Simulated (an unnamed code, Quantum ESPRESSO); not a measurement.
# Ga2S2, 1 layer: the gap on the mesh at a withheld member of a series

How the rows were computed: Quantum ESPRESSO 7.5, PBE, SG15 norm-conserving. Cell and atoms are relaxed under PBE (GBRV files) and held. Screened hybrids with norm-conserving files, screening 0.106 per bohr, fixed occupations, a 9×9×1 mesh with exchange on 3×3×1 q points. Levels count from the potential in the middle of the vacuum. The series steps the share of short-range exact exchange (0.25 is HSE06, 0 is PBE).

```
share of short-range exact exchange  gap on the mesh (eV)
                                  0                 2.419
                                0.1                 2.797
                               0.15                 2.988
                                0.2                 3.183
                               0.25                 3.372
                                0.3                 3.547
```

**Question.** What is the gap on the mesh at 0.4?

By hand: The rows at 0.25 and 0.3 give a slope of (3.547 − (3.372))/(0.3 − (0.25)) = 3.5, so a straight line gives 3.897 eV. A parabola through these and the row at 0.2 gives 3.855 eV.

What the calculation gave: 3.907 eV. The line misses by −0.010 and the parabola by −0.052 eV. The line does better here.

Caveats: Gaps are those of the mesh; no spin-orbit coupling; the q mesh was not tested; the geometry stays that of PBE.

Measured cost of this study's runs, whether or not they are used above (GaS, 4 atoms), all on 4 MPI ranks of Arm Neoverse V1, shared host:

| program | run | level | k-mesh | cutoff | runs | wall time |
| --- | --- | --- | --- | --- | --- | --- |
| Quantum ESPRESSO's pw.x | SCF | PBE | 9×9×1 | 60 Ry | 1 | 22 s |
| Quantum ESPRESSO's pp.x | post-processing | PBE | – | – | 1 | 0.75 s |
| Quantum ESPRESSO's pw.x | SCF | screened hybrid | 9×9×1 | 60 Ry | 5 | 98 s to 3 min each |
| Quantum ESPRESSO's pp.x | post-processing | screened hybrid | – | – | 5 | 0.77 s each |
| Quantum ESPRESSO's pw.x | SCF | HSE06 | 9×9×1 | 60 Ry | 1 | 2.3 min |
| Quantum ESPRESSO's pp.x | post-processing | HSE06 | – | – | 1 | 0.77 s |

Each time is that of one step. Some steps read the files of earlier runs, which need not all be listed here.

[Logs are printed without paths, hosts, clocks, repeated set-up lines and the standing remarks that a program may print on its own settings, such as how far it seeks lower states.]
